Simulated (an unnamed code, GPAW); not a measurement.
## C/Pd(100): converging a work function

Aim: the settings at which the work function of C/Pd(100) stops moving.

Calculated with GPAW 26.7.0 and the unnamed code; unnamed-code plane waves; slab in vacuum with a dipole correction, relaxation, in the first sound run; inputs show where later runs differ.

**1. The structure**

The cell holds 5 atoms: 4 Pd and 1 C. Cell: a = 2.751 Å, b = 2.751 Å, c = 22.751 Å, α = 90.0°, β = 90.0°, γ = 90.0°. Vacuum lies along c.

**2. Relaxation**

The atoms are relaxed first, since the surface dipole, and with it the work function, follows the positions of the outer layers. The lowest 2 atoms are held at bulk positions and keep their forces.

Input file input.yaml:

```yaml
crystal:
  lattice:
    - [2.7506453788, 0.0, 0.0]
    - [0.0, 2.7506453788, 0.0]
    - [0.0, 0.0, 22.7512286832]
  atoms:
    - { symbol: Pd, position: [0.5, 0.5, 0.3516293608] }
    - { symbol: Pd, position: [0.0, 0.0, 0.4371192492] }
    - { symbol: Pd, position: [0.5, 0.5, 0.5226091375] }
    - { symbol: Pd, position: [0.0, 0.0, 0.6080990259] }
    - { symbol: C, position: [0.5, 0.5, 0.6483706392] }
kpoints:
  mp_grid: { grid: [11, 11, 1] }
hamiltonian:
  xc: pbe
scf:
  occupations: { method: fermi_dirac, width: 0.1 }
efield:
  axis: 3
  dipole_correction: true
  ramp_width: 0.05
relax:
  f_tol: 0.02
  max_steps: 60
  constraints: [{ sites: [0, 1] }]
output:
  write_potential: true
  write_density: true
  volumetric_format: npy
```

On the command line:

```console
dft run input.yaml --threads 2 --pin off --max-ram 4096MiB --backend cpu --events-out ev --progress --plain --runs-dir out
```

Numbers of over 12 decimals in the logs are rounded to 6 here.

Output:

```text
Engine: dft, x86_64-unknown-linux-gnu
Pseudopotentials: kind: paw
Pseudopotential: Pd, paw, valence charge 18, recommended cutoff 420 eV (normal), Pd.paw
Pseudopotential: C, paw, valence charge 4, recommended cutoff 420 eV (normal), C.paw
Functional definition: PBE
  parameter kappa = 0.804
  parameter beta = 0.066725
  exchange = pbe_x(kappa = kappa, mu = beta*pi^2/3)
  correlation = pbe_c(beta = beta)
Crystal: 5 atoms, lattice volume = 172.137 Å³
Basis set: ecut = 420 eV, 3425 PW (Γ), exchange–correlation on 40×40×320 points (8 copies of the dense FFT grid, shifted against one another)
Bands: 46, of which v1, the nominal top of the filled ones, is band 38 counted from 1 (37 counted from 0)
Symmetry: 8 space group operations
Space group: P4mm (ITA 99), of the structure as read, at distance tolerance 5.6e-5 Å
k-points: 21 of 121
Non-local potential: Pd, projectors of the file, l = 0: 2, l = 1: 2, l = 2: 2, l = 3: 1
Non-local potential: C, projectors of the file, l = 0: 2, l = 1: 2, l = 2: 1
PAW form: soft (Blöchl's): semilocal exchange-correlation on the pseudo side does not see the compensation charge
PAW one-centre angular grid: Pd, 590 points (default); XC on 64 Gauss nodes
PAW one-centre angular grid: C, 110 points (default); XC on 64 Gauss nodes
Initial density: superposition of atomic densities (neutral atoms: chi_scale 0, normalization atom), corrected by the library's trained network
Initial wavefunctions: pseudopotential atomic-orbital guess
Functional: x = pbe(κ = 0.804, μ = 0.219515), c = pbe(β = 0.066725)
SCF iter   1: F=—  HF=-28138.214868 eV  |F-HF|=—  |Δ(HF+E_count)|=         —  Δρ=1.80e-2  dr2=6.93e0  ethr=1.77e-3  p=-0.026 e·Å  D=-2.73e-2 V/Å  ΔV_dip=0.62 eV  dr2_dipole=2.38e0  V_vac-E_F(+/−)=5.54/4.92 eV  ⟨swp⟩=8.6  Hψ=4529  notcnv=0  defer=7
efield: sawtooth ramp at fractional position 0.9750 (placed from the atoms, in the widest stretch of the axis that holds none; the zero of the levels goes with the place), width 0.0500; the density the first Hamiltonian is built on has a dipole p = -0.026 e·Å; the dipole correction subtracts the counter field D = -2.73e-2 V/Å, which shifts the + side's vacuum level by +0.62 eV against the − side's; the planar-averaged density in the ramp window peaks in size at 2.4e-5 e/Å³
preconditioner: auto → LDOS  [metal: Δε(μ)=0.037 eV  Ē_g=7.157 eV  σ=0.100 eV  W_gap=0.09  n_scr=36 (ndim 8)  ℏωp=18.8 eV  f_vac=0.575  D(μ)=7.25/eV (n_scr^D=62)  β→1.0]
SCF iter   2: F=—  HF=-28138.072096 eV  |F-HF|=—  |Δ(HF+E_count)|=   1.43e-1  Δρ=6.64e-3  dr2=1.29e-1  ethr=1.77e-3  p=-0.048 e·Å  D=-5.07e-2 V/Å  ΔV_dip=1.15 eV  dr2_dipole=3.03e-2  V_vac-E_F(+/−)=6.23/5.08 eV  ⟨swp⟩=2.8  Hψ=1280  notcnv=0  defer=12
SCF iter   3: F=—  HF=-28138.065632 eV  |F-HF|=—  |Δ(HF+E_count)|=   6.46e-3  Δρ=2.89e-3  dr2=4.15e-2  ethr=1.69e-4  p=-0.046 e·Å  D=-4.79e-2 V/Å  ΔV_dip=1.09 eV  dr2_dipole=1.49e-3  V_vac-E_F(+/−)=6.11/5.01 eV  ⟨swp⟩=2.3  Hψ=1565  notcnv=0  defer=12
SCF iter   4: F=—  HF=-28138.060779 eV  |F-HF|=—  |Δ(HF+E_count)|=   4.85e-3  Δρ=1.55e-3  dr2=8.43e-3  ethr=5.46e-5  p=-0.045 e·Å  D=-4.75e-2 V/Å  ΔV_dip=1.08 eV  dr2_dipole=1.88e-4  V_vac-E_F(+/−)=6.14/5.06 eV  ⟨swp⟩=2.0  Hψ=1463  notcnv=0  defer=12
SCF iter   5: F=—  HF=-28138.060545 eV  |F-HF|=—  |Δ(HF+E_count)|=   2.34e-4  Δρ=6.48e-4  dr2=3.38e-3  ethr=1.11e-5  p=-0.045 e·Å  D=-4.77e-2 V/Å  ΔV_dip=1.09 eV  dr2_dipole=2.17e-4  V_vac-E_F(+/−)=6.16/5.07 eV  ⟨swp⟩=2.0  Hψ=1485  notcnv=0  defer=12
SCF iter   6: F=—  HF=-28138.060474 eV  |F-HF|=—  |Δ(HF+E_count)|=   7.08e-5  Δρ=2.69e-4  dr2=4.14e-4  ethr=4.44e-6  p=-0.045 e·Å  D=-4.76e-2 V/Å  ΔV_dip=1.08 eV  dr2_dipole=1.09e-4  V_vac-E_F(+/−)=6.16/5.08 eV  ⟨swp⟩=1.7  Hψ=1030  notcnv=0  defer=13
SCF iter   7: F=—  HF=-28138.060466 eV  |F-HF|=—  |Δ(HF+E_count)|=   7.55e-6  Δρ=1.05e-4  dr2=3.36e-5  ethr=5.45e-7  p=-0.045 e·Å  D=-4.75e-2 V/Å  ΔV_dip=1.08 eV  dr2_dipole=8.33e-7  V_vac-E_F(+/−)=6.16/5.09 eV  ⟨swp⟩=1.5  Hψ=1111  notcnv=0  defer=13
SCF iter   8: F=-28138.060469 eV  HF=-28138.060475 eV  |F-HF|=5.64e-6  |Δ(HF+E_count)|=   8.83e-6  Δρ=3.98e-5  dr2=6.44e-6  ethr=1.32e-8  p=-0.045 e·Å  D=-4.75e-2 V/Å  ΔV_dip=1.08 eV  dr2_dipole=8.32e-7  V_vac-E_F(+/−)=6.17/5.08 eV  ⟨swp⟩=13.0  Hψ=8459  notcnv=0
SCF 1 converged in 8 iterations: F = -28138.060469 eV  dr2 = 6.44e-6
  Residual-converged pass: ⟨swp⟩=1.0  Hψ=1050  notcnv=0  max |occ|·‖R‖ = 7.1e-9 eV (tolerance 1.0e-8 eV)  dr2=6.44e-6  dr2_onsite=1.57e-7  max |Δocc| = 9.8e-11
  greatest PAW one-centre occupation: 0.999 electrons in one spin orbital (limit 2), on the Pd atom at site 0 (counted from 0), in its partial waves of l = 0
relax step   1: F+E_penalty+E_count = -28138.06046937 eV  Δ(F+E_penalty+E_count) = +0.000e0 eV  max|allowed force component| = 1.492e0 eV/Å  Δτ_max = 0.0000 Å  (8 SCF iters, dr2 threshold 1.00e-5 eV, accepted)
Initial density: handed on by an earlier stage of this run
Initial wavefunctions: those handed on with the density
iter 1 solved again at ethr=2.98e-3 eV; its pass at ethr=3.10e-3 eV (dr2=2.26e0 eV) is discarded
SCF iter   1: F=—  HF=-28138.285376 eV  |F-HF|=—  |Δ(HF+E_count)|=         —  Δρ=1.60e-2  dr2=2.24e0  ethr=2.98e-3  p=-0.045 e·Å  D=-4.75e-2 V/Å  ΔV_dip=1.08 eV  dr2_dipole=6.91e-1  V_vac-E_F(+/−)=6.13/5.05 eV  ⟨swp⟩=1.0  Hψ=4408  notcnv=0  defer=6
efield: sawtooth ramp at fractional position 0.9750 (handed on by an earlier solve), width 0.0500; the density the first Hamiltonian is built on has a dipole p = -0.045 e·Å; the dipole correction subtracts the counter field D = -4.75e-2 V/Å, which shifts the + side's vacuum level by +1.08 eV against the − side's; the planar-averaged density in the ramp window peaks in size at 5.4e-6 e/Å³
preconditioner: auto → LDOS  [metal: Δε(μ)=0.016 eV  Ē_g=7.248 eV  σ=0.100 eV  W_gap=0.04  n_scr=36 (ndim 8)  ℏωp=18.8 eV  f_vac=0.568  D(μ)=6.36/eV (n_scr^D=54)  β→1.0]
SCF iter   2: F=—  HF=-28138.298624 eV  |F-HF|=—  |Δ(HF+E_count)|=   1.32e-2  Δρ=1.26e-2  dr2=8.77e-1  ethr=2.95e-3  p=-0.038 e·Å  D=-3.97e-2 V/Å  ΔV_dip=0.90 eV  dr2_dipole=1.73e-1  V_vac-E_F(+/−)=5.99/5.09 eV  ⟨swp⟩=2.1  Hψ=1554  notcnv=0  defer=6
SCF iter   3: F=—  HF=-28138.175145 eV  |F-HF|=—  |Δ(HF+E_count)|=   1.23e-1  Δρ=2.40e-3  dr2=1.54e-2  ethr=1.15e-3  p=-0.041 e·Å  D=-4.34e-2 V/Å  ΔV_dip=0.99 eV  dr2_dipole=8.72e-4  V_vac-E_F(+/−)=6.07/5.08 eV  ⟨swp⟩=2.2  Hψ=1743  notcnv=0  defer=16
[...]
preconditioner: auto → LDOS  [metal: Δε(μ)=0.013 eV  Ē_g=7.263 eV  σ=0.100 eV  W_gap=0.03  n_scr=36 (ndim 8)  ℏωp=18.8 eV  f_vac=0.569  D(μ)=6.80/eV (n_scr^D=62)  β→1.0]
SCF iter   2: F=—  HF=-28138.210151 eV  |F-HF|=—  |Δ(HF+E_count)|=   1.14e-2  Δρ=4.15e-3  dr2=3.88e-2  ethr=5.57e-4  p=-0.034 e·Å  D=-3.57e-2 V/Å  ΔV_dip=0.81 eV  dr2_dipole=3.06e-3  V_vac-E_F(+/−)=5.90/5.09 eV  ⟨swp⟩=2.0  Hψ=1732  notcnv=0  defer=17
SCF iter   3: F=—  HF=-28138.202634 eV  |F-HF|=—  |Δ(HF+E_count)|=   7.52e-3  Δρ=1.57e-3  dr2=8.50e-3  ethr=5.10e-5  p=-0.035 e·Å  D=-3.73e-2 V/Å  ΔV_dip=0.85 eV  dr2_dipole=5.01e-4  V_vac-E_F(+/−)=5.93/5.09 eV  ⟨swp⟩=2.9  Hψ=1864  notcnv=0  defer=17
SCF iter   4: F=—  HF=-28138.201078 eV  |F-HF|=—  |Δ(HF+E_count)|=   1.56e-3  Δρ=2.95e-4  dr2=3.09e-4  ethr=1.12e-5  p=-0.035 e·Å  D=-3.65e-2 V/Å  ΔV_dip=0.83 eV  dr2_dipole=2.43e-5  V_vac-E_F(+/−)=5.91/5.08 eV  ⟨swp⟩=2.7  Hψ=1465  notcnv=0  defer=17
SCF iter   5: F=—  HF=-28138.201078 eV  |F-HF|=—  |Δ(HF+E_count)|=   8.61e-8  Δρ=9.22e-5  dr2=9.17e-5  ethr=4.06e-7  p=-0.034 e·Å  D=-3.60e-2 V/Å  ΔV_dip=0.82 eV  dr2_dipole=3.84e-7  V_vac-E_F(+/−)=5.90/5.08 eV  ⟨swp⟩=2.1  Hψ=1567  notcnv=0  defer=16
SCF iter   6: F=-28138.201081 eV  HF=-28138.201091 eV  |F-HF|=9.35e-6  |Δ(HF+E_count)|=   1.28e-5  Δρ=4.48e-5  dr2=1.12e-5  ethr=1.78e-8  p=-0.034 e·Å  D=-3.56e-2 V/Å  ΔV_dip=0.81 eV  dr2_dipole=5.52e-7  V_vac-E_F(+/−)=5.89/5.08 eV  ⟨swp⟩=11.5  Hψ=8724  notcnv=0
SCF 3 converged in 6 iterations: F = -28138.201081 eV  dr2 = 1.12e-5
relax step   3: F+E_penalty+E_count = -28138.20108116 eV  Δ(F+E_penalty+E_count) = -2.943e-2 eV  max|allowed force component| = 2.287e-1 eV/Å  Δτ_max = 0.0597 Å  (6 SCF iters, dr2 threshold 1.35e-5 eV, accepted)
[...]
relax step   4: F+E_penalty+E_count = -28138.21982175 eV  Δ(F+E_penalty+E_count) = -1.874e-2 eV  max|allowed force component| = 1.265e-1 eV/Å  Δτ_max = 0.1216 Å  (7 SCF iters, dr2 threshold 5.07e-6 eV, accepted)
[...]
relax step   5: F+E_penalty+E_count = -28138.22501952 eV  Δ(F+E_penalty+E_count) = -5.198e-3 eV  max|allowed force component| = 2.072e-2 eV/Å  Δτ_max = 0.0647 Å  (6 SCF iters, dr2 threshold 3.88e-6 eV, accepted)
SCF iter   1: F=—  HF=-28138.225785 eV  |F-HF|=—  |Δ(HF+E_count)|=         —  Δρ=1.20e-3  dr2=1.93e-3  ethr=4.48e-5  p=-0.013 e·Å  D=-1.41e-2 V/Å  ΔV_dip=0.32 eV  dr2_dipole=1.06e-4  V_vac-E_F(+/−)=5.45/5.13 eV  ⟨swp⟩=2.4  Hψ=1942  notcnv=0  defer=19
efield: sawtooth ramp at fractional position 0.9750 (handed on by an earlier solve), width 0.0500; the density the first Hamiltonian is built on has a dipole p = -0.013 e·Å; the dipole correction subtracts the counter field D = -1.41e-2 V/Å, which shifts the + side's vacuum level by +0.32 eV against the − side's; the planar-averaged density in the ramp window peaks in size at 4.9e-6 e/Å³
preconditioner: auto → LDOS  [metal: Δε(μ)=0.020 eV  Ē_g=7.440 eV  σ=0.100 eV  W_gap=0.05  n_scr=36 (ndim 8)  ℏωp=18.8 eV  f_vac=0.574  D(μ)=6.81/eV (n_scr^D=62)  β→1.0]
SCF iter   2: F=—  HF=-28138.225475 eV  |F-HF|=—  |Δ(HF+E_count)|=   3.09e-4  Δρ=8.89e-4  dr2=1.30e-3  ethr=2.54e-6  p=-0.012 e·Å  D=-1.24e-2 V/Å  ΔV_dip=0.28 eV  dr2_dipole=4.62e-5  V_vac-E_F(+/−)=5.41/5.13 eV  ⟨swp⟩=2.7  Hψ=1813  notcnv=0  defer=18
SCF iter   3: F=—  HF=-28138.225187 eV  |F-HF|=—  |Δ(HF+E_count)|=   2.89e-4  Δρ=8.46e-5  dr2=2.00e-5  ethr=1.71e-6  p=-0.012 e·Å  D=-1.28e-2 V/Å  ΔV_dip=0.29 eV  dr2_dipole=2.92e-6  V_vac-E_F(+/−)=5.42/5.13 eV  ⟨swp⟩=2.0  Hψ=1436  notcnv=0  defer=18
SCF iter   4: F=—  HF=-28138.225269 eV  |F-HF|=—  |Δ(HF+E_count)|=   8.24e-5  Δρ=4.60e-5  dr2=5.87e-6  ethr=2.63e-8  p=-0.012 e·Å  D=-1.27e-2 V/Å  ΔV_dip=0.29 eV  dr2_dipole=7.89e-7  V_vac-E_F(+/−)=5.42/5.13 eV  ⟨swp⟩=2.8  Hψ=1554  notcnv=0  defer=18
SCF iter   5: F=—  HF=-28138.225269 eV  |F-HF|=—  |Δ(HF+E_count)|=   2.27e-7  Δρ=1.33e-5  dr2=5.78e-7  ethr=7.72e-9  p=-0.012 e·Å  D=-1.26e-2 V/Å  ΔV_dip=0.29 eV  dr2_dipole=2.30e-8  V_vac-E_F(+/−)=5.42/5.13 eV  ⟨swp⟩=2.0  Hψ=1357  notcnv=0  defer=18
SCF iter   6: F=-28138.225269 eV  HF=-28138.225269 eV  |F-HF|=7.59e-8  |Δ(HF+E_count)|=   1.92e-7  Δρ=5.90e-6  dr2=5.65e-8  ethr=1.32e-10  p=-0.012 e·Å  D=-1.26e-2 V/Å  ΔV_dip=0.29 eV  dr2_dipole=7.86e-11  V_vac-E_F(+/−)=5.42/5.13 eV  ⟨swp⟩=11.0  Hψ=7689  notcnv=0
SCF 6 converged in 6 iterations: F = -28138.225269 eV  dr2 = 5.65e-8
relax step   6: F+E_penalty+E_count = -28138.22526900 eV  Δ(F+E_penalty+E_count) = -2.495e-4 eV  max|allowed force component| = 6.200e-3 eV/Å  Δτ_max = 0.0189 Å  (6 SCF iters, accepted)
NSCF: frozen V_eff on 21 k-points
the band table was solved once a step of the walk had ended and its energy, with any forces and stress, was formed, with the checks that follow a solve (5289 applications of the Hamiltonian). They found nothing against the state; the energy, forces and stress were not computed again (output.eigenvalues in the input reference)
WARN: The output density's exchange-correlation potential varies sharply where the density is thin. Do not read a vacuum level from v_tot or v_xc, or from such a field of the output density. On a cell that repeats whose density bears no net charge and no dipole along the vacuum's axis use v_es (v_loc + v_h of the components); under efield.dipole_correction with no amplitude use v_es + v_field, which holds any externa [...]
SCF converged after 6 iterations
Free energy (F): -28138.225269 eV
Harris-Foulkes:  -28138.225269 eV  (|F-HF|=7.59e-8)
Internal energy: -28138.003433 eV  (E = F + TS)
E sigma→0 (E₀):  -28138.114351 eV
Entropy (-TS):   -0.221836 eV (-44.367 meV/atom)
Fermi energy:    4.066889 eV
Dipole field:    D = -0.012581 V/Å  (p = -0.011968 e·Å, saw-weighted, corrected)
Work function:   Φ+ = 5.4170 eV   Φ− = 5.1307 eV
Levels:          The Fermi level and band energies are counted from a zero that moves with the ramp; work functions are not
--- Per-component energies (eV) ---
  E_band       = -1716.434208
  E_kinetic    = 2139.478871
  E_local      = -113636.218208  (includes V_loc(G=0)·N_el)
  E_nonlocal   = 896.554807
  E_hartree    = 55555.361316
  E_xc         = -721.111259
  E_vxc        = -903.799003  (∫ρ·V_xc dr)
  E_paw        = -15099.247316  (= ΣΔE_a)
  E_vpaw       = -1322.994653  (= ΣTr[D̂ρ^β])
  E_aug_tail   = 0.000849  (compensation charges beyond the density's cutoff)
  E_efield     = 0.000075  (sawtooth field / dipole correction)
  E_vefield    = -0.172392  (∫n·V_field dr)
  E_ewald      = 42727.177432
  E_smearing   = -0.221836  (= −TS)
  E_closure    = -0.000000  (closes the sum)
  Σ components = -28138.225269   (vs F -28138.225269, Δ=0.00e0)
--- Forces (eV/Å), atoms counted from 1 ---
  atom   1  Pd     0.00000000     0.00000000    -0.23333752
  atom   2  Pd     0.00000000     0.00000000     0.23335338
  atom   3  Pd    -0.00000000     0.00000000     0.00049491
  atom   4  Pd     0.00000000     0.00000000     0.00562798
  atom   5  C      0.00000000     0.00000000    -0.00619990
  max |Σ_I F_I| component: 6.12e-5 eV/Å
--- Band table (eV; the first three rows and the last of 21) ---
  k-point 0: bands = [... 34 lower, 3.1385, 3.1872, 3.6026, 3.9590, 3.9590, 4.0284, 5.4466, 5.4466, ... 4 higher]
  k-point 1: bands = [... 34 lower, 3.2145, 3.3304, 3.4300, 3.8406, 3.9332, 4.0539, 5.2181, 5.8672, ... 4 higher]
  k-point 2: bands = [... 34 lower, 3.0533, 3.1365, 3.2149, 3.7850, 3.9889, 4.0960, 5.1009, 6.8876, ... 4 higher]
  k-point 20: bands = [... 34 lower, 3.8964, 3.9556, 4.2963, 4.3131, 4.6049, 7.8041, 8.5008, 9.3386, ... 4 higher]
--- Relaxed structure (6 steps of the walk, 6 accepted, 0 SCFs on fresh bases) ---
  F+E_penalty+E_count = -28138.22526900 eV   max|allowed force component| = 6.200e-3 eV/Å
  atoms:
    - { symbol: Pd, position: [0.5, 0.5, 0.3516293608] }
    - { symbol: Pd, position: [0.0, 0.0, 0.437119] }
    - { symbol: Pd, position: [0.5, 0.5, 0.526276] }
    - { symbol: Pd, position: [0, 0.0, 0.619490] }
    - { symbol: C, position: [0.5, 0.5, 0.643989] }
```

Wall time 53 s (2 threads of Intel Xeon Platinum 8375C at 2.90GHz (Ice Lake), shared host); peak memory 0.53 GiB; 1.7 min of CPU time.

Step by step:

| step | energy less that of the first step (eV) | largest force component (eV/Å) |
| --- | --- | --- |
| 1 | 0.0000 | 1.4920 |
| 2 | -0.1112 | 0.4646 |
| 3 | -0.1406 | 0.2287 |
| 4 | -0.1594 | 0.1265 |
| 5 | -0.1646 | 0.0207 |
| 6 | -0.1648 | 0.0062 |

The run keeps the 8 symmetry operations that it works with, so distortions that break them were not tested.

The atoms that moved most (Å):

| atom | dx | dy | dz | length |
| --- | --- | --- | --- | --- |
| Pd4 | 0.000 | 0.000 | 0.259 | 0.259 |
| C5 | 0.000 | 0.000 | -0.100 | 0.100 |
| Pd3 | 0.000 | 0.000 | 0.083 | 0.083 |

The relaxed structure:

```xyz
5
Lattice="2.7506 0.0000 0.0000 0.0000 2.7506 0.0000 0.0000 0.0000 22.7512" Properties=species:S:1:pos:R:3
Pd    1.3753    1.3753    8.0000
Pd    0.0000    0.0000    9.9450
Pd    1.3753    1.3753   11.9734
Pd    0.0000    0.0000   14.0942
C     1.3753    1.3753   14.6515
```

This step gave:

```yaml
free_energy: -28138.2253 eV
smearing_term_ts: 0.2218 eV
symmetry_operations: 8
upper_work_function: 5.417 eV
lower_work_function: 5.131 eV
dipole_along_the_normal: -0.01197 e·Å
dipole_field: -0.01258 V/Å
vacuum_level_above: 9.484 eV
vacuum_level_below: 9.198 eV
```

The electrostatic potential energy of an electron (with the applied field's), less the Fermi level, planar mean oscillates, so the rows of the table below give means over windows of 1 Å about each position, cut where the curve ends. Its maxima inside the range that stand out by 2 % of the span (Å: eV): 9.0: -1.13, 10.9: -0.500, 13.1: -0.749. Its minima: 8.0: -15.3, 10.0: -15.5, 11.9: -15.5, 14.4: -23.0.

Electrostatic potential energy of an electron (with the applied field's), less the Fermi level, planar mean against z; means over each step:

| z (Å) | electrostatic potential energy of an electron (with the applied field's), less the Fermi level, planar mean (eV) |
| --- | --- |
| 0 | 5.21 |
| 1 | 5.13 |
| 2 | 5.13 |
| 3 | 5.13 |
| 4 | 5.13 |
| 5 | 5.11 |
| 6 | 4.83 |
| 7 | 0.378 |
| 8 | -12.5 |
| 9 | -4.30 |
| 10 | -12.6 |
| 11 | -3.48 |
| 12 | -12.7 |
| 13 | -3.33 |
| 14 | -18.0 |
| 15 | -8.49 |
| 16 | 4.61 |
| 17 | 5.38 |
| 18 | 5.42 |
| 19 | 5.42 |
| 20 | 5.42 |
| 21 | 5.42 |
| 22 | 5.40 |

The valence density, planar mean oscillates, so the rows of the table below give means over windows of 1.99 Å about each position, cut where the curve ends. Its maxima inside the range that stand out by 2 % of the span (Å: e/Å³): 8.0: 2.22, 10.0: 2.25, 11.9: 2.24, 14.1: 2.41. Its minima: 9.0: 0.366, 10.9: 0.317, 13.1: 0.285.

The valence density, planar mean by z; means over each step:

| z (Å) | valence density, planar mean (e/Å³) |
| --- | --- |
| 2.98 | 8.3e-6 |
| 4.97 | 0.00149 |
| 6.96 | 0.552 |
| 8.95 | 1.25 |
| 10.94 | 1.15 |
| 12.93 | 1.08 |
| 14.92 | 1.01 |
| 16.91 | 0.00622 |
| 18.90 | 1.2e-5 |

The relaxation lowered the energy of the cell by 0.165 eV.

(Part 1 of 3 ends here.)

[Logs are printed without paths, hosts, clocks, repeated set-up lines and the standing remarks that a program may print on its own settings, such as how far it seeks lower states.]

[Hosts, paths, dates, database ids (printed as entryN), source tags and the programs' standing remarks are cut or masked in the printed files.]
